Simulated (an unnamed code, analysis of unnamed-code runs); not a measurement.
**Moving an added electron between Mn sites in Cs2MnF5 (P4/mmm)**

Aim: the energy barrier that a trapped electron meets when it moves from one Mn atom to another one nearby in Cs2MnF5 (P4/mmm). The model is a cell of 48 host atoms.

Method: plane-wave PAW DFT, PBEsol+U; relaxation of all atoms of a supercell at fixed charge in a uniform background; PAW set soft_1, in the unnamed code.

### 1. Starting point

The cell holds 48 atoms: 12 Cs, 6 Mn and 30 F. Its edges and angles: a = 8.950 Å, b = 8.950 Å, c = 12.807 Å, α = 90.0°, β = 90.0°, γ = 90.0°. It derives from Cs2MnF5 (space group P4/mmm). Nearest the centre at fractional (0.500, 0.500, 0.500): F30 at 0.00 Å, Mn22 at 2.13 Å, Mn38 at 2.13 Å, F23 at 2.84 Å, F26 at 2.84 Å, F32 at 2.84 Å, F28 at 2.84 Å, F39 at 2.84 Å.

Hubbard terms: Mn d 4.0 eV. They were chosen, not fitted, to curb self-interaction in the shells named, the trial site's among them. The two sites are Mn38 and Mn22. The cell's shortest repeat is 9.0 Å. The host's moments were started ferromagnetic, high spin; both sites carry the same spin direction.

### 2. The cell without the carrier

The neutral cell is relaxed first, from small random displacements, so that bond lengths and moments with the carrier can be set beside those of a relaxed cell without it.

neutral.relax/input.yaml reads:

```yaml
crystal:
  lattice:
    - [6.32862502, 6.32862502, 0.0]
    - [-6.32862502, 6.32862502, 0.0]
    - [0.0, 0.0, 12.80661846]
  atoms:
    - { symbol: Cs, position: [0.25, 0.25, 0.166667] }
    - { symbol: Cs, position: [0.75, 0.75, 0.166667] }
    - { symbol: Cs, position: [0.25, 0.75, 0.166667] }
    - { symbol: Cs, position: [0.75, 0.25, 0.166667] }
    - { symbol: Mn, position: [0.0, 0.0, 0.0], spin: 4.0 }
    - { symbol: Mn, position: [0.5, 0.5, 0.0], spin: 4.0 }
    - { symbol: F, position: [0.290849, 0.5, 0.0] }
    - { symbol: F, position: [0.790849, 0.0, 0.0] }
    - { symbol: F, position: [0.0, 0.790849, 0.0] }
    - { symbol: F, position: [0.5, 0.290849, 0.0] }
    - { symbol: F, position: [0.0, 0.209151, 0.0] }
    - { symbol: F, position: [0.5, 0.709151, 0.0] }
    - { symbol: F, position: [0.0, 0.0, 0.166667] }
    - { symbol: F, position: [0.5, 0.5, 0.166667] }
    - { symbol: F, position: [0.209151, 0.0, 0.0] }
    - { symbol: F, position: [0.709151, 0.5, 0.0] }
    - { symbol: Cs, position: [0.25, 0.25, 0.5] }
    - { symbol: Cs, position: [0.75, 0.75, 0.5] }
    - { symbol: Cs, position: [0.25, 0.75, 0.5] }
    - { symbol: Cs, position: [0.75, 0.25, 0.5] }
    - { symbol: Mn, position: [0.0, 0.0, 0.333333], spin: 4.0 }
    - { symbol: Mn, position: [0.5, 0.5, 0.333333], spin: 4.0 }
    - { symbol: F, position: [0.290849, 0.5, 0.333333] }
    - { symbol: F, position: [0.790849, 0.0, 0.333333] }
    - { symbol: F, position: [0.0, 0.790849, 0.333333] }
    - { symbol: F, position: [0.5, 0.290849, 0.333333] }
    - { symbol: F, position: [0.0, 0.209151, 0.333333] }
    - { symbol: F, position: [0.5, 0.709151, 0.333333] }
    - { symbol: F, position: [0.0, 0.0, 0.5] }
    - { symbol: F, position: [0.5, 0.5, 0.5] }
    - { symbol: F, position: [0.209151, 0.0, 0.333333] }
    - { symbol: F, position: [0.709151, 0.5, 0.333333] }
    - { symbol: Cs, position: [0.25, 0.25, 0.833333] }
    - { symbol: Cs, position: [0.75, 0.75, 0.833333] }
    - { symbol: Cs, position: [0.25, 0.75, 0.833333] }
    - { symbol: Cs, position: [0.75, 0.25, 0.833333] }
    - { symbol: Mn, position: [0.0, 0.0, 0.666667], spin: 4.0 }
    - { symbol: Mn, position: [0.5, 0.5, 0.666667], spin: 4.0 }
    - { symbol: F, position: [0.290849, 0.5, 0.666667] }
    - { symbol: F, position: [0.790849, 0.0, 0.666667] }
    - { symbol: F, position: [0.0, 0.790849, 0.666667] }
    - { symbol: F, position: [0.5, 0.290849, 0.666667] }
    - { symbol: F, position: [0.0, 0.209151, 0.666667] }
    - { symbol: F, position: [0.5, 0.709151, 0.666667] }
    - { symbol: F, position: [0.0, 0.0, 0.833333] }
    - { symbol: F, position: [0.5, 0.5, 0.833333] }
    - { symbol: F, position: [0.209151, 0.0, 0.666667] }
    - { symbol: F, position: [0.709151, 0.5, 0.666667] }
basis:
  ecutwfc: 420
  xc_grid: 2
hamiltonian:
  xc: pbesol
  hubbard:
    sites: [{ species: Mn, l: d, u_eff: 4.0 }]
    projectors: ortho-atomic
  pseudopotentials: { kind: paw, paw: { folder: soft_1 }, xc_functional: pbe }
kpoints:
  mp_grid: { grid: [1, 1, 1] }
magnetization:
  spin_polarized: true
  initial_magnetization: 24
  spin_locking: { lock_magnetization: hard }
scf:
  occupations: { method: fermi_dirac, width: 0.01 }
  max_iter: 120
  lower_state_search: "off"
output:
  forces: true
relax:
  f_tol: 0.02
  max_steps: 70
  random_displacement: { amplitude: 0.04, seed: 6042 }
checkpoint:
  write: "../neutral.relax.run"
  compress: false
  write_wavefunctions: true
  write_every: 100000
```

Run with:

```sh
$ dft run input.yaml --threads 4 --pin off --max-ram 9420MiB --backend cpu --events-out ev --progress --plain --runs-dir out
```

Numbers of over 12 decimals in the logs are rounded to 6 here.

Output:

```text
[... repeated set-up lines and file paths are left out, and long positions are rounded to six places ...]
Engine: dft, x86_64-unknown-linux-gnu
Pseudopotentials: kind: paw
Pseudopotential: Cs, paw, valence charge 9, recommended cutoff 420 eV (normal), soft_1/Cs.paw
Pseudopotential: Mn, paw, valence charge 15, recommended cutoff 420 eV (normal), soft_1/Mn.paw
Pseudopotential: F, paw, valence charge 7, recommended cutoff 420 eV (normal), soft_1/F.paw
Functional definition: PBEsol
  exchange = pbesol_x
  correlation = pbesol_c
Crystal: 48 atoms, lattice volume = 1025.848 Å³
Basis set: ecut = 420 eV, 20003 PW (Γ), exchange–correlation on 120×120×180 points (8 copies of the dense FFT grid, shifted against one another)
Bands: 264, of which v1, the nominal top of the filled ones, is band 204 counted from 1 (203 counted from 0)
Symmetry: 1 space group operations
k-points: 1
Non-local potential: Cs, projectors of the file, l = 0: 3, l = 1: 2, l = 2: 2, l = 3: 2
Non-local potential: Mn, projectors of the file, l = 0: 3, l = 1: 2, l = 2: 3, l = 3: 1
Non-local potential: F, projectors of the file, l = 0: 2, l = 1: 2, l = 2: 1
PAW form: soft (Blöchl's): semilocal exchange-correlation on the pseudo side does not see the compensation charge
PAW frozen core: Cs, regenerated for the run's functional, and the local potential with it (the file was generated under x = pbe(κ = 0.804, μ = 0.219515), c = pbe(β = 0.066725))
PAW frozen core: Mn, regenerated for the run's functional, and the local potential with it (the file was generated under x = pbe(κ = 0.804, μ = 0.219515), c = pbe(β = 0.066725))
[...]
atom  32  F      0.00044056     0.00043611    -0.00007163
  [... 5 atoms left out ...]
  atom  38  Mn     0.00032535    -0.00002060     0.00053675
  atom  39  F      0.00060633    -0.00027716     0.00127946
  [... 2 atoms left out ...]
  atom  42  F      0.00081925     0.00026685     0.00018495
  [... 1 atom left out ...]
  atom  44  F      0.00002492    -0.00019642     0.00006158
  [... 4 atoms left out ...]
  max |Σ_I F_I| component: 8.07e-5 eV/Å
--- Band table (eV) ---
  k-point 0 ↑: bands = ["-77.8588", "-77.8587", "-77.8586", "-77.8584", [... 256 left out ...] "12.2192", "12.2193", "12.3676", "12.3678"]
  k-point 0 ↓: bands = ["-73.6061", "-73.6060", "-73.6059", "-73.6057", [... 256 left out ...] "12.2522", "12.3742", "12.3743", "12.5297"]
Occupation matrices written to <dir>
--- Relaxed structure (4 steps of the walk, 4 accepted, 0 SCFs on fresh bases) ---
  F+E_penalty+E_count = -114292.89147004 eV   max|allowed force component| = 1.560e-3 eV/Å
  atoms:
    - { symbol: Cs, position: [0.250535, 0.249997, 0.166424] }
    - { symbol: Cs, position: [0.750034, 0.750450, 0.166482] }
    [... 19 atoms left out ...]
    - { symbol: Mn, position: [0.500300, 0.500340, 0.333162] }
    - { symbol: F, position: [0.291193, 0.500208, 0.333347] }
    [... 2 atoms left out ...]
    - { symbol: F, position: [0.500439, 0.291188, 0.333263] }
    [... 1 atom left out ...]
    - { symbol: F, position: [0.500169, 0.709500, 0.333049] }
    [... 1 atom left out ...]
    - { symbol: F, position: [0.500671, 0.500579, 0.499800] }
    [... 1 atom left out ...]
    - { symbol: F, position: [0.709430, 0.500472, 0.332999] }
    [... 5 atoms left out ...]
    - { symbol: Mn, position: [0.500301, 0.500398, 0.666448] }
    - { symbol: F, position: [0.291171, 0.500400, 0.666260] }
    [... 2 atoms left out ...]
    - { symbol: F, position: [0.500295, 0.291269, 0.666370] }
    [... 1 atom left out ...]
    - { symbol: F, position: [0.500301, 0.709530, 0.666540] }
    [... 4 atoms left out ...]
[key lines of the parts left out:]
SCF converged after 8 iterations
Magnetization: 24.0000 μB (216.0000 up, 192.0000 down)
Free energy (F): -114292.891470 eV
Fermi energy:    4.171730 (↑ 4.171730, ↓ 4.244765) eV
```

Wall time 31 s (4 threads of INTEL XEON PLATINUM 8581C at 2.10GHz (Emerald Rapids), shared host); peak memory 1.8 GiB; 2 min of CPU time.

The largest displacement from an ideal site is 0.005 Å.

### 3. The electron on the first site

The nearest neighbour or neighbours of the site start displaced and the site's starting moment is changed by the carrier's spin, since a carrier doesn't trap itself in the undistorted lattice.

A.relax/input.yaml reads:

```yaml
crystal:
  lattice:
    - [6.32862502, 6.32862502, 0.0]
    - [-6.32862502, 6.32862502, 0.0]
    - [0.0, 0.0, 12.80661846]
  atoms:
    - { symbol: Cs, position: [0.250535, 0.249997, 0.166424] }
    - { symbol: Cs, position: [0.750034, 0.75045, 0.166482] }
    - { symbol: Cs, position: [0.249919, 0.74995, 0.166474] }
    - { symbol: Cs, position: [0.750362, 0.250468, 0.166444] }
    - { symbol: Mn, position: [0.000153, 0.000194, -0.000227], spin: 4.0 }
    - { symbol: Mn, position: [0.500109, 0.500219, -0.000196], spin: 4.0 }
    - { symbol: F, position: [0.290964, 0.500084, -0.000165] }
    - { symbol: F, position: [0.791017, 0.000376, -0.000234] }
    - { symbol: F, position: [-1.9e-05, 0.791047, -0.000198] }
    - { symbol: F, position: [0.500245, 0.291085, -0.00023] }
    - { symbol: F, position: [0.000322, 0.209323, -0.00024] }
    - { symbol: F, position: [0.499991, 0.709339, -0.000176] }
    - { symbol: F, position: [0.000141, 0.000141, 0.166442] }
    - { symbol: F, position: [0.500034, 0.500122, 0.16648] }
    - { symbol: F, position: [0.209286, 3.8e-05, -0.000242] }
    - { symbol: F, position: [0.709248, 0.500348, -0.000189] }
    - { symbol: Cs, position: [0.250475, 0.250227, 0.499811] }
    - { symbol: Cs, position: [0.75034, 0.750445, 0.49977] }
    - { symbol: Cs, position: [0.250438, 0.750548, 0.499787] }
    - { symbol: Cs, position: [0.750685, 0.250672, 0.499802] }
    - { symbol: Mn, position: [0.000331, 0.000411, 0.333099], spin: 4.0 }
    - { symbol: Mn, position: [0.5003, 0.50034, 0.333162], spin: 4.0 }
    - { symbol: F, position: [0.291193, 0.500208, 0.333347] }
    - { symbol: F, position: [0.791212, 0.00059, 0.333222] }
    - { symbol: F, position: [0.000137, 0.79126, 0.333266] }
    - { symbol: F, position: [0.500439, 0.291188, 0.333263] }
    - { symbol: F, position: [0.000533, 0.209553, 0.332946] }
    - { symbol: F, position: [0.500169, 0.7095, 0.333049] }
    - { symbol: F, position: [0.000579, 0.000755, 0.499789] }
    - { symbol: F, position: [0.500671, 0.500579, 0.49043] }
    - { symbol: F, position: [0.209455, 0.000217, 0.333009] }
    - { symbol: F, position: [0.70943, 0.500472, 0.332999] }
    - { symbol: Cs, position: [0.250302, 0.250168, 0.833104] }
    - { symbol: Cs, position: [0.750177, 0.750319, 0.833107] }
    - { symbol: Cs, position: [0.250043, 0.750097, 0.833109] }
    - { symbol: Cs, position: [0.750191, 0.250322, 0.833111] }
    - { symbol: Mn, position: [0.000301, 0.000359, 0.666457], spin: 4.0 }
    - { symbol: Mn, position: [0.500301, 0.500398, 0.666448], spin: 5.0 }
    - { symbol: F, position: [0.27774, 0.5004, 0.66626] }
    - { symbol: F, position: [0.791181, 0.000424, 0.666331] }
    - { symbol: F, position: [0.000224, 0.79121, 0.666294] }
    - { symbol: F, position: [0.500295, 0.277838, 0.66637] }
    - { symbol: F, position: [0.000371, 0.209512, 0.666644] }
    - { symbol: F, position: [0.500301, 0.722961, 0.66654] }
    - { symbol: F, position: [0.000121, 8.0e-05, 0.833111] }
    - { symbol: F, position: [0.500017, 0.500224, 0.842507] }
    - { symbol: F, position: [0.209431, 0.000282, 0.666567] }
    - { symbol: F, position: [0.722879, 0.500395, 0.666623] }
total_charge: -1
basis:
  ecutwfc: 420
  xc_grid: 2
hamiltonian:
  xc: pbesol
  hubbard:
    sites: [{ species: Mn, l: d, u_eff: 4.0 }]
    projectors: ortho-atomic
  pseudopotentials: { kind: paw, paw: { folder: soft_1 }, xc_functional: pbe }
kpoints:
  mp_grid: { grid: [1, 1, 1] }
magnetization:
  spin_polarized: true
  initial_magnetization: 25
  spin_locking: { lock_magnetization: hard }
scf:
  occupations: { method: fermi_dirac, width: 0.01 }
  max_iter: 120
  lower_state_search: "off"
output:
  forces: true
relax:
  f_tol: 0.015
  max_steps: 70
  escape_saddle: false
checkpoint:
  write: "../A.relax.run"
  compress: false
  write_wavefunctions: true
  write_every: 100000
```

Output:

```text
[...]
Crystal: 48 atoms, lattice volume = 1025.848 Å³
Basis set: ecut = 420 eV, 20003 PW (Γ), exchange–correlation on 120×120×180 points (8 copies of the dense FFT grid, shifted against one another)
Bands: 265, of which v1, the nominal top of the filled ones, is band 205 counted from 1 (204 counted from 0)
Symmetry: 1 space group operations
[...]
k-points: 1
[...]
Starting moments: Σ|m| = 25 μB on 6 of 48 sites
[...]
SCF iter   1: F=—  HF=-114375.198377 eV  |F-HF|=—  |Δ(HF+E_count)|=         —  Δρ=2.14e-1 (↑1.02e-1 ↓2.14e-1)  dr2=9.91e2  dr2_m=3.97e1  M=25.000 μB ∫|m|=25.240 μB  β_m=0.30  ethr=3.10e-3  ⟨swp⟩=6.0  Hψ=2084  notcnv=0  defer=26
[...]
spin=Collinear: Resta preconditioning applied to the charge; magnetization (m = ρ↑ − ρ↓) channel mixes plain (no charge-response kernel on spin).
SCF iter   2: F=—  HF=-114311.448821 eV  |F-HF|=—  |Δ(HF+E_count)|=    6.37e1  Δρ=1.13e-1 (↑1.13e-1 ↓5.13e-2)  dr2=3.04e2  dr2_m=2.25e1  M=25.000 μB ∫|m|=25.647 μB  β_m=0.27  ethr=3.10e-3  ⟨swp⟩=6.0  Hψ=1846  notcnv=0  defer=84
[...]
SCF iter  27: F=-114287.859743 eV  HF=-114287.859744 eV  |F-HF|=1.53e-7  |Δ(HF+E_count)|=   1.27e-7  Δρ=3.24e-6 (↑3.24e-6 ↓5.00e-7)  dr2=1.88e-7  dr2_m=2.37e-8  M=25.000 μB ∫|m|=26.004 μB  ethr=1.38e-9  ⟨swp⟩=2.0  Hψ=947  notcnv=0
SCF 1 converged in 27 iterations: F = -114287.859743 eV  dr2 = 1.88e-7
[...]
relax step   1: F+E_penalty+E_count = -114287.85974346 eV  Δ(F+E_penalty+E_count) = +0.000e0 eV  max|allowed force component| = 6.800e-1 eV/Å  Δτ_max = 0.0000 Å  (27 SCF iters, dr2 threshold 5.63e-6 eV, accepted)
[...]
relax step   2: F+E_penalty+E_count = -114287.95505029 eV  Δ(F+E_penalty+E_count) = -9.531e-2 eV  max|allowed force component| = 4.681e-1 eV/Å  Δτ_max = 0.1794 Å  (10 SCF iters, dr2 threshold 2.89e-5 eV, accepted)
relax step   3: F+E_penalty+E_count = -114288.11948575 eV  Δ(F+E_penalty+E_count) = -1.644e-1 eV  max|allowed force component| = 2.503e-1 eV/Å  Δτ_max = 0.0780 Å  (10 SCF iters, dr2 threshold 1.37e-5 eV, accepted)
relax step   4: F+E_penalty+E_count = -114288.12663849 eV  Δ(F+E_penalty+E_count) = -7.153e-3 eV  max|allowed force component| = 3.769e-1 eV/Å  Δτ_max = 0.0442 Å  (6 SCF iters, dr2 threshold 1.79e-5 eV, accepted)
relax step   5: F+E_penalty+E_count = -114288.17175736 eV  Δ(F+E_penalty+E_count) = -4.512e-2 eV  max|allowed force component| = 1.229e-1 eV/Å  Δτ_max = 0.0343 Å  (6 SCF iters, dr2 threshold 4.06e-5 eV, accepted)
relax step   6: F+E_penalty+E_count = -114288.17684772 eV  Δ(F+E_penalty+E_count) = -5.090e-3 eV  max|allowed force component| = 2.287e-2 eV/Å  Δτ_max = 0.0095 Å  (6 SCF iters, dr2 threshold 1.61e-6 eV, accepted)
SCF iter   1: F=—  HF=-114288.177187 eV  |F-HF|=—  |Δ(HF+E_count)|=         —  Δρ=1.21e-4 (↑1.21e-4 ↓1.09e-4)  dr2=3.10e-4  dr2_m=1.52e-5  M=25.000 μB ∫|m|=26.026 μB  β_m=0.30  ethr=7.44e-7  ⟨swp⟩=4.0  Hψ=1235  notcnv=0  defer=88
[...]
SCF iter   6: F=-114288.177050 eV  HF=-114288.177050 eV  |F-HF|=1.63e-9  |Δ(HF+E_count)|=   1.71e-8  Δρ=7.23e-7 (↑7.23e-7 ↓6.22e-7)  dr2=2.34e-8  dr2_m=9.46e-10  M=25.000 μB ∫|m|=26.026 μB  ethr=2.44e-11  ⟨swp⟩=3.0  Hψ=1356  notcnv=0
SCF 7 converged in 6 iterations: F = -114288.177050 eV  dr2 = 2.34e-8
relax step   7: F+E_penalty+E_count = -114288.17705034 eV  Δ(F+E_penalty+E_count) = -2.026e-4 eV  max|allowed force component| = 1.157e-2 eV/Å  Δτ_max = 0.0021 Å  (6 SCF iters, accepted)
NSCF: frozen V_eff on 1 k-points
[...]
SCF converged after 6 iterations
[...]
Magnetization: 25.0000 μB (217.0000 up, 192.0000 down)
Absolute magnetization: 26.0784 μB (∫|ρ↑−ρ↓|, with the PAW one-centre terms)
[...]
Per-site moments (μB) at R_I (Å): [(0.000491685, 1.279093), (0.000491217, 1.278841), (0.000491543, 1.279019), [... 45 left out ...]
Free energy (F): -114288.177050 eV
[...]
Internal energy: -114288.177050 eV  (E = F + TS)
E sigma→0 (E₀):  -114288.177050 eV
Fermi energy:    4.644101 (↑ 4.644101, ↓ 4.534687) eV
[...]
--- Forces (eV/Å), atoms counted from 1 ---
  atom   1  Cs    -0.00003427    -0.00157019     0.00000272
  atom   2  Cs     0.00006343     0.00159635     0.00002256
  [... 19 atoms left out ...]
  atom  22  Mn    -0.00002507     0.00007715    -0.01157406
  atom  23  F     -0.00012120    -0.00004345     0.00097181
  [... 2 atoms left out ...]
  atom  26  F     -0.00001772    -0.00002882     0.00104503
  [... 1 atom left out ...]
  atom  28  F      0.00008730     0.00000636     0.00131055
  [... 1 atom left out ...]
  atom  30  F     -0.00016340    -0.00059443     0.00702272
  [... 1 atom left out ...]
  atom  32  F      0.00009433     0.00002457     0.00134316
  [... 5 atoms left out ...]
  atom  38  Mn    -0.00000890     0.00004945     0.00004078
  atom  39  F      0.00235193     0.00239240     0.00023574
  [... 2 atoms left out ...]
  atom  42  F     -0.00238411     0.00234910     0.00010404
  [... 1 atom left out ...]
  atom  44  F      0.00238691    -0.00237540    -0.00016160
  [... 4 atoms left out ...]
  max |Σ_I F_I| component: 7.68e-6 eV/Å
--- Band table (eV) ---
[...]
Occupation matrices written to <dir>
--- Relaxed structure (7 steps of the walk, 7 accepted, 0 SCFs on fresh bases) ---
  F+E_penalty+E_count = -114288.17705034 eV   max|allowed force component| = 1.157e-2 eV/Å
  atoms:
    - { symbol: Cs, position: [0.249464, 0.249415, 0.166456] }
    - { symbol: Cs, position: [0.751040, 0.751195, 0.166459] }
    [... 19 atoms left out ...]
    - { symbol: Mn, position: [0.500275, 0.500318, 0.332575] }
    - { symbol: F, position: [0.290888, 0.500275, 0.330999] }
    [... 2 atoms left out ...]
    - { symbol: F, position: [0.500314, 0.290929, 0.330986] }
    [... 1 atom left out ...]
    - { symbol: F, position: [0.500230, 0.709708, 0.330899] }
    [... 1 atom left out ...]
    - { symbol: F, position: [0.500392, 0.500404, 0.496384] }
    [... 1 atom left out ...]
    - { symbol: F, position: [0.709662, 0.500360, 0.330887] }
    [... 5 atoms left out ...]
    - { symbol: Mn, position: [0.500281, 0.500334, 0.666455] }
    - { symbol: F, position: [0.265876, 0.500298, 0.666410] }
    [... 2 atoms left out ...]
    - { symbol: F, position: [0.500309, 0.265928, 0.666431] }
    [... 1 atom left out ...]
    - { symbol: F, position: [0.500246, 0.734742, 0.666484] }
    [... 4 atoms left out ...]
```

Run time: 55 s. Hardware: 4 threads; peak memory 1.8 GiB.

Step by step:

```
step  energy less that of the first step (eV)  largest force component (eV/Å)
   1                                   0.0000                          0.6800
   2                                  -0.0953                          0.4681
   3                                  -0.2597                          0.2503
   4                                  -0.2669                          0.3769
   5                                  -0.3120                          0.1229
   6                                  -0.3171                          0.0229
   7                                  -0.3173                          0.0116
```

The atoms that moved most (Å):

```
atom      dx      dy      dz  length
Cs18   0.000  -0.058   0.103   0.118
Cs19   0.058  -0.002   0.103   0.118
Cs20  -0.058  -0.004   0.103   0.118
Cs33  -0.001   0.058  -0.102   0.118
Cs35   0.057   0.002  -0.103   0.117
Cs36  -0.057   0.001  -0.103   0.117
Cs34   0.000  -0.057  -0.103   0.117
Cs17  -0.001   0.057   0.102   0.117
```

The moves above count from the input, in which the site's nearest neighbours were already displaced; the distances below compare with the cell without the carrier.

Distances from Mn38 without and with the electron:

```
atom  without (Å)  with (Å)
 F42         1.87      2.10
 F39         1.87      2.10
 F44         1.87      2.10
 F48         1.87      2.10
 F30         2.13      2.18
 F46         2.13      2.18
```

The largest changes of the moments are 0.89 μB on Mn38, 0.03 μB on F48 and 0.03 μB on F42. The largest part sits on the chosen site.

(Continued in part 2 of 2.)

[Logs are printed without paths, hosts, clocks, repeated set-up lines and the standing remarks that a program may print on its own settings, such as how far it seeks lower states.]

[Hosts, paths, dates, database ids (printed as entryN), source tags and the programs' standing remarks are cut or masked in the printed files.]
